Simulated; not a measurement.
# linear Pd chain, moments started antiparallel: one chain at several levels of theory, part 2 of 4

Aim: how far do the period, the moment and the conductance of the linear Pd chain, moments started antiparallel depend on the functional, the datasets and spin-orbit coupling, and at what cost?

DFT PBE, plane waves, PAW; relaxation of a chain's period (the session's first sound run).

So far. Step 2 (The relaxed wire, level PBE, cutoff 420 eV): The cell's length comes to 4.830 Å with no moment. The two atoms stand evenly on a line, so the true period is half of it.

## (3) Bands of the perfect wire, level PBE, k-mesh 1×1×17

This step: DFT PBE, plane waves, PAW; channels and complex bands of a perfect chain.

At the relaxed period the Bloch states of the perfect chain are found at each energy: those that move forward count the open channels, and those that decay describe how a disturbance dies away inside the wire itself. An energy step of 0.035 eV is under the 0.039 eV that the program asks for its thermal average at 300 K.

input.yaml

```yaml
crystal:
  lattice:
    - [7.5, 0.0, 0.0]
    - [0.0, 7.5, 0.0]
    - [0.0, 0.0, 4.8302637032]
  atoms:
    - { symbol: Pd, position: [0.5, 0.5, 0.0] }
    - { symbol: Pd, position: [0.5, 0.5, 0.5] }
kpoints:
  mp_grid: { grid: [1, 1, 17] }
  band_path: { path: ["Γ", Z], npoints: 60 }
scf:
  occupations: { method: fermi_dirac, width: 0.05 }
hamiltonian:
  xc: pbe
output:
  transmission:
    e_range: [-2, 2]
    de: 0.035
    kmesh: [1, 1]
    reduced_basis: true
    leads: [[0, 0]]
  dos: { projected: true, e_range: [-6, 4] }
  write_potential: true
  write_density: true
  volumetric_format: npy
  elf: true
```

Run with:

```sh
dft run input.yaml --threads 4 --pin off --max-ram 8192MiB --backend cpu --events-out ev --progress --plain --runs-dir out
```

Numbers of over 12 decimals in the logs are rounded to 6 here.

Log:

```text
[...]
Crystal: 2 atoms, lattice volume = 271.702 Å³
Basis set: ecut = 420 eV, 5281 PW (Γ)
Bands: 22, of which v1, the nominal top of the filled ones, is band 18 counted from 1 (17 counted from 0)
Symmetry: 32 space group operations
[...]
k-points: 9 of 17
[...]
SCF iter   1: F=—  HF=-13940.779902 eV  |F-HF|=—  |Δ(HF+E_count)|=         —  Δρ=6.37e-3  dr2=1.36e-1  ethr=1.77e-3  ⟨swp⟩=6.7  Hψ=956  notcnv=0
[...]
SCF iter   7: F=-13940.755841 eV  HF=-13940.755841 eV  |F-HF|=1.88e-8  |Δ(HF+E_count)|=   7.50e-8  Δρ=1.78e-6  dr2=6.22e-9  ethr=2.78e-10  ⟨swp⟩=3.0  Hψ=621  notcnv=0
SCF 1 converged in 7 iterations: F = -13940.755841 eV  dr2 = 6.22e-9
[...]
NSCF: frozen V_eff on 61 k-points
transmission: 6 of 36 steps passed
transmission: 12 of 36 steps passed
[...]
transmission: 36 of 36 steps passed
WARN: The output density's exchange-correlation potential varies sharply where the density is thin. Do not read a vacuum level from v_tot or v_xc, or from such a field of the output density. On a cell that repeats whose density bears no net charge and no dipole along the vacuum's axis use v_es (v_loc + v_h of the components); under efield.dipole_correction with no amplitude use v_es + v_field, which holds any externa [...]
SCF converged after 7 iterations
Free energy (F): -13940.755841 eV
[...]
Internal energy: -13940.708684 eV  (E = F + TS)
E sigma→0 (E₀):  -13940.732262 eV
Entropy (-TS):   -0.047157 eV (-23.578 meV/atom)
Fermi energy:    -2.650998 eV
[...]
--- Band table (eV; the first three rows and the last of 9) ---
  k-point 0: bands = [... 14 lower, -3.3206, -3.3206, -2.4677, -2.4677, -2.4564, 0.8898, 0.8898, 2.4201]
  k-point 1: bands = [... 14 lower, -3.3273, -3.3035, -2.5173, -2.5173, -2.4883, 0.9372, 0.9372, 2.3341]
  k-point 2: bands = [... 14 lower, -3.3471, -3.2520, -2.6576, -2.6576, -2.5839, 1.0726, 1.0726, 1.7778]
  k-point 8: bands = [... 14 lower, -3.7370, -3.7342, -3.6688, -3.6664, -2.1545, -1.7995, 2.9671, 2.9671]
--- Transmission ---
  basis      : 497 plane waves across, 6 finite elements along
  points     : 1, standing for a mesh of 1 x 1
  filling    : by the input's occupations and mesh, since the crystals that have channels conduct as metals do. If one of these is a semiconductor, that mesh has misplaced its level
  energies   : 115 from -2.000000 to 1.990000 eV about the Fermi level, 0.035000 eV apart; the leads are filled to 0.000000 eV, and channels, transmission and decay are at -0.005000 eV
  crystal 0  : Pd2, at the sites [0, 0], period 4.8303 Å: whole cells are its period
    offset         : up to 0.0000 Å between an atom of the period and one for which it stands
    filled         : 7.5 meV under the level at which it is neutral
    channels       : 4.000000e0 a spin
    conductance    : 5.5067e14 S/m² at 300 K; may be off by some 0.0 % by where its bands' edges are placed, 0.0 % from the distance to neutral
```

Wall time 41 s (4 threads of AMD EPYC 7R43, shared host); peak memory 0.54 GiB.

This step gave:

```yaml
energy_at_zero_smearing: -13940.7323 eV
channels_at_the_energy_nearest_the_fermi_level_one_spin: 4
conductance_of_the_lead_as_this_run_defines_it: 3.998 G₀
band_gap: 0 eV
```

The open channels of the lead, one spin by energy, zero at the Fermi level:

energy (eV), open channels of the lead, one spin and a bar from the least value:
```
   -2.000       3.00 ###############
   -1.790       3.00 ###############
   -1.615       3.00 ###############
   -1.405       5.00 ##############################
   -1.195       5.00 ##############################
   -0.985       5.00 ##############################
   -0.810       5.00 ##############################
   -0.600       4.00 ######################
   -0.390       4.00 ######################
   -0.215       4.00 ######################
   -0.005       4.00 ######################
    0.205       1.00 
    0.415       1.00 
    0.590       1.00 
    0.800       1.00 
    1.010       1.00 
    1.185       1.00 
    1.395       1.00 
    1.605       1.00 
    1.815       1.00
```

The slowest values at each energy, most degenerate partners merged, listed up to 1.5 1/Å. Im kz of the slowest decaying states against energy, zero at the Fermi level:

| energy (eV) | decay 1 (Å⁻¹) | decay 2 (Å⁻¹) | decay 3 (Å⁻¹) | decay 4 (Å⁻¹) |
| --- | --- | --- | --- | --- |
| -2.000 | 0.675 | 0.696 | 0.701 | 1.39 |
| -1.790 | 0.574 | 0.580 | 0.620 | 1.37 |
| -1.615 | 0.433 | 0.439 | 0.570 | 1.35 |
| -1.405 | 0.503 | 1.33 | 1.33 | 1.47 |
| -1.195 | 0.425 | 1.31 | 1.31 | 1.45 |
| -0.985 | 0.329 | 1.29 | 1.29 | 1.43 |
| -0.810 | 0.219 | 1.27 | 1.28 | 1.41 |
| -0.600 | 0.243 | 0.244 | 1.25 | 1.26 |
| -0.390 | 0.464 | 0.464 | 1.22 | 1.24 |
| -0.215 | 0.571 | 0.571 | 1.20 | 1.22 |
| -0.005 | 0.665 | 0.666 | 1.18 | 1.20 |
| 0.205 | 0.0444 | 0.0507 | 0.738 | 0.739 |
| 0.415 | 0.158 | 0.201 | 0.798 | 0.798 |
| 0.590 | 0.204 | 0.269 | 0.840 | 0.840 |
| 0.800 | 0.242 | 0.332 | 0.883 | 0.883 |
| 1.010 | 0.269 | 0.384 | 0.921 | 0.921 |
| 1.185 | 0.286 | 0.421 | 0.949 | 0.949 |
| 1.395 | 0.301 | 0.460 | 0.979 | 0.980 |
| 1.605 | 0.310 | 0.494 | 0.976 | 1.01 |
| 1.815 | 0.315 | 0.525 | 0.946 | 1.01 |

The electronic bands at the labelled points (eV, zero at the Fermi level):

| point | band 15 | band 16 | band 17 | band 18 | band 19 | band 20 | band 21 | band 22 |
| --- | --- | --- | --- | --- | --- | --- | --- | --- |
| Γ | -0.67 | -0.67 | 0.18 | 0.18 | 0.19 | 3.54 | 3.54 | 5.07 |
| halfway | -0.78 | -0.55 | -0.55 | -0.39 | -0.36 | 2.88 | 4.27 | 4.27 |
| Z | -1.05 | -1.05 | -1.05 | -1.05 | 0.67 | 0.67 | 5.83 | 5.83 |

ELF in the ca plane at fractional y = 0.500, with atoms of Pd within 0.2 Å of it. It is the smooth field of the valence electrons, not physical close to the nuclei.

Ten even steps from '_' (0.01) to '@' (0.52), each cell a mean:
```
____________________________
____________________________
____________________________
......__............__......
::............::............
::::::::::::::::::::::::::::
----------------------------
**++------==****++------==**
@@%%++--==##@@@@@@++--==##@@
##@@##==++@@%%##@@##==++@@%%
++%%%%==++@@##++%%%%==++@@##
@@@@**====%%@@@@@@**====%%@@
%%##==----++%%%%##==----++%%
====--------======--------==
--::::::::::----::::::::::--
::::::....::::::::::....::::
............................
....________......________..
____________________________
____________________________
____________________________
```
Columns run along c (4.8 Å), rows up along a (7.5 Å). Atoms in or near the plane, at fractional coordinates: Pd at (0.00, 0.50), Pd at (0.50, 0.50).

Electrostatic potential energy in the ca plane at fractional y = 0.500, with atoms of Pd within 0.2 Å of it. With pseudopotentials it is smooth inside the atoms' cores, unlike the true potential.

Ten even steps from '0' (-61 eV) to '9' (3 eV), each cell a mean:
```
99999999999999
99999999999999
99999999999999
99999999999999
99999999999999
99999999999999
99999999999999
78999877899987
34788633478863
01587300158730
00487200048620
12688411268741
56899765689976
89999988999998
99999999999999
99999999999999
99999999999999
99999999999999
99999999999999
99999999999999
99999999999999
```
Columns run along c (4.8 Å; values clipped at the 3rd and 97th percentile), rows up along a (7.5 Å). Atoms in or near the plane, at fractional coordinates: Pd at (0.00, 0.50), Pd at (0.50, 0.50).

Valence density in the ca plane at fractional y = 0.500, with atoms of Pd within 0.2 Å of it. It is the smooth field of the valence electrons, not physical close to the nuclei.

Ten steps, logarithmic in the rise over the least value, from '0' (0 e/Å³) to '9' (13 e/Å³), each cell a mean:
```
00000000000000
00000000000000
00000000000000
00000000000000
00000000000000
00000000000000
11100111110011
43211244321124
86423578642357
98634799863479
99634899963479
97533689853368
65322456532235
22111122211112
00000000000000
00000000000000
00000000000000
00000000000000
00000000000000
00000000000000
00000000000000
```
Columns run along c (4.8 Å), rows up along a (7.5 Å). Atoms in or near the plane, at fractional coordinates: Pd at (0.00, 0.50), Pd at (0.50, 0.50).

By hand: the program gives 5.5067 × 10^14 S/m² over the cell's cross-section of 56.25 Å² = 5.625 × 10^-19 m², so one cell conducts 3.098 × 10^-4 S. Divided by G0 = 2e²/h = 7.748 × 10^-5 S this is 4.00 G0, a resistance of 3.23 kΩ.

At the computed energy nearest the Fermi level there are 4 channels a spin, and the thermal average gives 4.00 G₀.

## (4) The relaxed wire

This step: DFT PBEsol, plane waves, PAW; relaxation of a chain's period.

The relaxation is repeated under another functional. PBEsol weakens PBE's gradient terms and usually lands between LDA and PBE.

input.yaml

```yaml
crystal:
  lattice:
    - [7.5, 0.0, 0.0]
    - [0.0, 7.5, 0.0]
    - [0.0, 0.0, 5.282]
  atoms:
    - { symbol: Pd, position: [0.5, 0.5, 0.0], spin: 0.6 }
    - { symbol: Pd, position: [0.5, 0.5, 0.5], spin: -0.6 }
magnetization:
  spin_polarized: true
kpoints:
  mp_grid: { grid: [1, 1, 16] }
scf:
  occupations: { method: fermi_dirac, width: 0.05 }
hamiltonian:
  xc: pbesol
relax:
  cell: { fix: [a, b, alpha, beta, gamma] }
  max_steps: 60
```

Log:

```text
[...]
Crystal: 2 atoms, lattice volume = 297.113 Å³
Basis set: ecut = 420 eV, 5833 PW (Γ), exchange–correlation on 108×108×72 points (8 copies of the dense FFT grid, shifted against one another)
Bands: 23, of which v1, the nominal top of the filled ones, is band 18 counted from 1 (17 counted from 0)
Symmetry: 16 space group operations
[...]
0.000000      -0.123150       0.000000
        0.000000       0.000000       0.010029
  P = ⅓ Tr σ = -0.0788 GPa (-0.788 kbar)
--- Relaxed structure (5 steps of the walk, 5 accepted, 1 SCFs on fresh bases) ---
[...]
cell:  # Å, volume = 265.5693 Å³
    - [7.5, 0.0, 0.0]
    - [0.0, 7.5, 0.0]
    - [0.0, 0.0, 4.721233]
  atoms:
    - { symbol: Pd, position: [0.5, 0.5, 0.0] }
    - { symbol: Pd, position: [0.5, 0.5, 0.5] }
[key lines of the parts left out:]
SCF converged after 7 iterations
Magnetization: 0.0000 μB (18.0000 up, 18.0000 down)
Free energy (F): -13807.419624 eV
Fermi energy:    -2.683407 eV
```

Wall time 34 s (4 threads); peak memory 0.61 GiB; 35 s of CPU time.

Step by step:

| step | energy less that of the first step (eV) | largest force component (eV/Å) | pressure (GPa) | volume (Å³) |
| --- | --- | --- | --- | --- |
| 1 | 0.0000 | 0.0000 | -1.21 | 297.11 |
| 2 | -0.2808 | 0.0000 | -0.95 | 282.63 |
| 3 | -0.4366 | 0.0000 | -0.27 | 268.14 |
| 4 | -0.4400 | 0.0000 | 0.02 | 264.30 |
| 5 | -0.4412 | 0.0000 | -0.08 | 265.57 |
| 6* | -0.4387 | 0.0000 | -0.08 | 265.57 |

Relaxation steps marked * repeat the geometry before them on a plane-wave basis chosen anew for their cell, so energy and pressure can jump there.

Forces are held to the 16 operations that the run works with; a distortion that breaks them can't arise in this run.

| cell as run | before | after | change |
| --- | --- | --- | --- |
| c (Å) | 5.282 | 4.721 | -10.6 % |

Final coordinates:

```xyz
2
Lattice="7.5000 0.0000 0.0000 0.0000 7.5000 0.0000 0.0000 0.0000 4.7212" Properties=species:S:1:pos:R:3
Pd    3.7500    3.7500    0.0000
Pd    3.7500    3.7500    2.3606
```

The cell's length comes to 4.721 Å, -2.3 % against the first run, with no moment. The two atoms stand evenly on a line, so the true period is half of it.

## (5) The perfect wire, level PBEsol, k-mesh 1×1×17

This step: DFT PBEsol, plane waves, PAW; channels and complex bands of a perfect chain.

The channels are counted again under PBEsol, at the period that it gave.

input.yaml

```yaml
crystal:
  lattice:
    - [7.5, 0.0, 0.0]
    - [0.0, 7.5, 0.0]
    - [0.0, 0.0, 4.721232683]
  atoms:
    - { symbol: Pd, position: [0.5, 0.5, 0.0] }
    - { symbol: Pd, position: [0.5, 0.5, 0.5] }
kpoints:
  mp_grid: { grid: [1, 1, 17] }
  band_path: { path: ["Γ", Z], npoints: 60 }
scf:
  occupations: { method: fermi_dirac, width: 0.05 }
hamiltonian:
  xc: pbesol
output:
  transmission:
    e_range: [-2, 2]
    de: 0.035
    kmesh: [1, 1]
    reduced_basis: true
    leads: [[0, 0]]
  dos: { projected: true, e_range: [-6, 4] }
```

Log:

```text
[...]
Crystal: 2 atoms, lattice volume = 265.569 Å³
Basis set: ecut = 420 eV, 5191 PW (Γ)
Bands: 22, of which v1, the nominal top of the filled ones, is band 18 counted from 1 (17 counted from 0)
Symmetry: 32 space group operations
[...]
k-points: 9 of 17
[...]
k-point 8: bands = [... 14 lower, -3.8721, -3.8696, -3.7951, -3.7929, -2.2370, -1.8628, 3.0533, 3.0533]
--- Transmission ---
  basis      : 497 plane waves across, 6 finite elements along
  points     : 1, standing for a mesh of 1 x 1
[...]
crystal 0  : Pd2, at the sites [0, 0], period 4.7212 Å: whole cells are its period
[...]
filled         : 3.3 meV under the level at which it is neutral
    channels       : 4.000000e0 a spin
[...]
[key lines of the parts left out:]
SCF converged after 7 iterations
Free energy (F): -13807.420729 eV
Fermi energy:    -2.670178 eV
```

Wall time 52 s (4 threads); peak memory 0.54 GiB; 85 s of CPU time.

Open channels of the lead, one spin against energy, zero at the Fermi level:

| energy (eV) | open channels of the lead, one spin |
| --- | --- |
| -2.000 | 3 |
| -1.790 | 3 |
| -1.615 | 3 |
| -1.405 | 5 |
| -1.195 | 5 |
| -0.985 | 5 |
| -0.810 | 5 |
| -0.600 | 4 |
| -0.390 | 4 |
| -0.215 | 4 |
| -0.005 | 4 |
| 0.205 | 4 |
| 0.415 | 1 |
| 0.590 | 1 |
| 0.800 | 1 |
| 1.010 | 1 |
| 1.185 | 1 |
| 1.395 | 1 |
| 1.605 | 1 |
| 1.815 | 1 |

At the computed energy nearest the Fermi level there are 4 channels a spin, and the thermal average gives 4.00 G₀.

## (6) Relaxation of atoms and period

This step: DFT RPBE, plane waves, PAW; relaxation of a chain's period.

The relaxation is repeated under another functional. RPBE strengthens the exchange enhancement and tends to longer, weaker bonds than PBE.

input.yaml

```yaml
crystal:
  lattice:
    - [7.5, 0.0, 0.0]
    - [0.0, 7.5, 0.0]
    - [0.0, 0.0, 5.282]
  atoms:
    - { symbol: Pd, position: [0.5, 0.5, 0.0], spin: 0.6 }
    - { symbol: Pd, position: [0.5, 0.5, 0.5], spin: -0.6 }
magnetization:
  spin_polarized: true
kpoints:
  mp_grid: { grid: [1, 1, 16] }
scf:
  occupations: { method: fermi_dirac, width: 0.05 }
hamiltonian:
  xc: rpbe
relax:
  cell: { fix: [a, b, alpha, beta, gamma] }
  max_steps: 60
```

Log:

```text
[...]
Crystal: 2 atoms, lattice volume = 297.113 Å³
Basis set: ecut = 420 eV, 5833 PW (Γ), exchange–correlation on 108×108×72 points (8 copies of the dense FFT grid, shifted against one another)
Bands: 23, of which v1, the nominal top of the filled ones, is band 18 counted from 1 (17 counted from 0)
Symmetry: 16 space group operations
[...]
0.000000      -0.140013       0.000000
        0.000000       0.000000      -0.002957
  P = ⅓ Tr σ = -0.0943 GPa (-0.943 kbar)
--- Relaxed structure (5 steps of the walk, 5 accepted, 1 SCFs on fresh bases) ---
[...]
cell:  # Å, volume = 276.6622 Å³
    - [7.5, 0.0, 0.0]
    - [0.0, 7.5, 0.0]
    - [0.0, 0.0, 4.918439]
  atoms:
    - { symbol: Pd, position: [0.5, 0.5, 0.0] }
    - { symbol: Pd, position: [0.5, 0.5, 0.5] }
[key lines of the parts left out:]
SCF converged after 7 iterations
Magnetization: 0.0000 μB (18.0000 up, 18.0000 down)
Free energy (F): -13956.908337 eV
Fermi energy:    -2.524683 eV
```

Elapsed: 39 s, on 4 threads; peak memory 0.62 GiB.

The steps of the relaxation:

| step | energy less that of the first step (eV) | largest force component (eV/Å) | pressure (GPa) | volume (Å³) |
| --- | --- | --- | --- | --- |
| 1 | 0.0000 | 0.0000 | -0.70 | 297.11 |
| 2 | -0.1041 | 0.0000 | -0.47 | 286.35 |
| 3 | -0.1321 | 0.0000 | 0.18 | 271.86 |
| 4 | -0.1424 | 0.0000 | -0.16 | 277.89 |
| 5 | -0.1433 | 0.0000 | -0.10 | 276.66 |
| 6* | -0.1408 | 0.0000 | -0.09 | 276.66 |

Relaxation steps marked * repeat the geometry before them on a plane-wave basis chosen anew for their cell, so energy and pressure can jump there.

The run keeps the 16 symmetry operations that it works with, so distortions that break them were not tested.

| cell as run | before | after | change |
| --- | --- | --- | --- |
| c (Å) | 5.282 | 4.918 | -6.9 % |

The relaxed structure:

```cif
data_structure
_symmetry_space_group_name_H-M 'P 1'
_symmetry_Int_Tables_number 1
_cell_length_a 7.5000
_cell_length_b 7.5000
_cell_length_c 4.9184
_cell_angle_alpha 90.000
_cell_angle_beta 90.000
_cell_angle_gamma 90.000
_cell_volume 276.66
loop_
_atom_site_label
_atom_site_type_symbol
_atom_site_fract_x
_atom_site_fract_y
_atom_site_fract_z
_atom_site_occupancy
Pd1 Pd 0.50000 0.50000 0.00000 1
Pd2 Pd 0.50000 0.50000 0.50000 1
```

The cell's length comes to 4.918 Å, +1.8 % against the first run, with no moment. The two atoms stand evenly on a line, so the true period is half of it.

## (7) Bands of the perfect wire, level RPBE, k-mesh 1×1×17

This step: DFT RPBE, plane waves, PAW; channels and complex bands of a perfect chain.

The channels are counted again under RPBE, at the period that it gave.

input.yaml

```yaml
crystal:
  lattice:
    - [7.5, 0.0, 0.0]
    - [0.0, 7.5, 0.0]
    - [0.0, 0.0, 4.9184390912]
  atoms:
    - { symbol: Pd, position: [0.5, 0.5, 0.0] }
    - { symbol: Pd, position: [0.5, 0.5, 0.5] }
kpoints:
  mp_grid: { grid: [1, 1, 17] }
  band_path: { path: ["Γ", Z], npoints: 60 }
scf:
  occupations: { method: fermi_dirac, width: 0.05 }
hamiltonian:
  xc: rpbe
output:
  transmission:
    e_range: [-2, 2]
    de: 0.035
    kmesh: [1, 1]
    reduced_basis: true
    leads: [[0, 0]]
  dos: { projected: true, e_range: [-6, 4] }
```

Log:

```text
[...]
Crystal: 2 atoms, lattice volume = 276.662 Å³
Basis set: ecut = 420 eV, 5409 PW (Γ)
Bands: 22, of which v1, the nominal top of the filled ones, is band 18 counted from 1 (17 counted from 0)
Symmetry: 32 space group operations
[...]
k-points: 9 of 17
[...]
k-point 8: bands = [... 14 lower, -3.5391, -3.5359, -3.4773, -3.4745, -1.9831, -1.6432, 3.0140, 3.0140]
--- Transmission ---
  basis      : 497 plane waves across, 7 finite elements along
  points     : 1, standing for a mesh of 1 x 1
[...]
crystal 0  : Pd2, at the sites [0, 0], period 4.9184 Å: whole cells are its period
[...]
filled         : 6.4 meV under the level at which it is neutral
    channels       : 4.000000e0 a spin
[...]
[key lines of the parts left out:]
SCF converged after 7 iterations
Free energy (F): -13956.908070 eV
Fermi energy:    -2.523287 eV
```

Run time: 3.1 min. Hardware: 4 threads; peak memory 0.58 GiB; 80 s of CPU time.

At the computed energy nearest the Fermi level there are 4 channels a spin, and the thermal average gives 3.99 G₀.

[end of part 2 of 4]

[Logs are printed without paths, hosts, clocks, repeated set-up lines and the standing remarks that a program may print on its own settings, such as how far it seeks lower states.]

[Hosts, paths, dates, database ids (printed as entryN), source tags and the programs' standing remarks are cut or masked in the printed files.]
